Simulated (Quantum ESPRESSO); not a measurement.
# AlN: zinc blende against rock salt under pressure

Which form of AlN has the lower enthalpy, and does pressure change the order? Both are relaxed at the same set pressures.

Calculated with Quantum ESPRESSO 7.5, PBEsol, GBRV 1.5 ultrasoft potentials, cutoff 680 eV, Fermi–Dirac smearing 0.02 eV, k-mesh 11×11×11, no spin polarisation, no spin-orbit coupling.

The rock salt cell takes smearing 0.02 eV and a 12×12×12 mesh.

Near zero pressure the zinc blende cell (F-43m, 2 atoms) is a = 3.0967 Å, b = 3.0967 Å, c = 3.0967 Å, α = 60.00°, β = 60.00°, γ = 60.00°; the rock salt cell (Fm-3m, 2 atoms) is a = 2.8627 Å, b = 2.8627 Å, c = 2.8627 Å, α = 60.00°, β = 60.00°, γ = 60.00°.

| P (GPa) | V, zinc blende (Å³) | V, rock salt (Å³) | ΔE (meV) | ΔH = ΔE + PΔV (meV) |
| --- | --- | --- | --- | --- |
| −4 | 21.437 | 16.852 | 176.2 | 290.7 |
| 0 | 20.997 | 16.589 | 178.5 | 178.5 |
| 5 | 20.506 | 16.286 | 175.6 | 43.9 |
| 10 | 20.064 | 16.010 | 167.8 | −85.3 |
| 20 | 19.302 | 15.517 | 142.8 | −329.8 |
| 30 | 18.656 | 15.088 | 108.8 | −559.1 |

Values are for a formula unit, differences are rock salt less zinc blende, and 1 GPa Å³ = 6.2415 meV. **Question.** Give ΔH at 15 GPa, a row left out above, and the pressure at which the two forms cross, if they do.

Least squares with ΔH = h0 + h1 P + h2 P² gives h0 = 179.1 meV, h1 = −27.34 meV/GPa and h2 = 0.092 meV/GPa². Since dH/dP = V, the slope should equal ΔV: −4.409 Å³ × 6.2415 = −27.52 meV/GPa at 0 GPa. At 15 GPa the fit gives −210.4 meV. The run itself gives −209.6 meV, so the estimate misses by 0.8 meV; the fitted rows themselves lie up to 1.2 meV off the law.

ΔH passes through zero at 6.7 GPa, above which the rock salt form is lower. The two differ in coordination, where semilocal energies can be off by tenths of an eV a formula unit, and the crossing with them by several GPa. This compares two forms alone, at zero temperature, without vibrations or barriers; other forms may lie lower. At this level the wurtzite form lies below both at 0 GPa.

Wall times in the study that this comes from, which may hold more runs than are used here (Quantum ESPRESSO's pw.x, PBEsol, AlN, cutoff 680.3 eV), on shared hosts:

| run | atoms | k-mesh | hardware | runs | wall time |
| --- | --- | --- | --- | --- | --- |
| cell relaxation | 2 | 11×11×11 | 4 MPI ranks of Arm Neoverse V1 | 1 | 5.8 s |
| cell relaxation, bands at fixed density and linear response | 2 | 11×11×11 | 4 MPI ranks of Arm Neoverse V1 | 7 | 18 to 21 s each |
| cell relaxation | 2 | 12×12×12 | 4 MPI ranks of Arm Neoverse V1 | 1 | 4.4 s |
| cell relaxation, bands at fixed density and linear response | 2 | 12×12×12 | 4 MPI ranks of Arm Neoverse V1 | 7 | 14 to 19 s each |
| cell relaxation, bands at fixed density and linear response | 4 | 10×10×6 | 4 MPI ranks of Arm Neoverse V2 | 1 | 48 s |
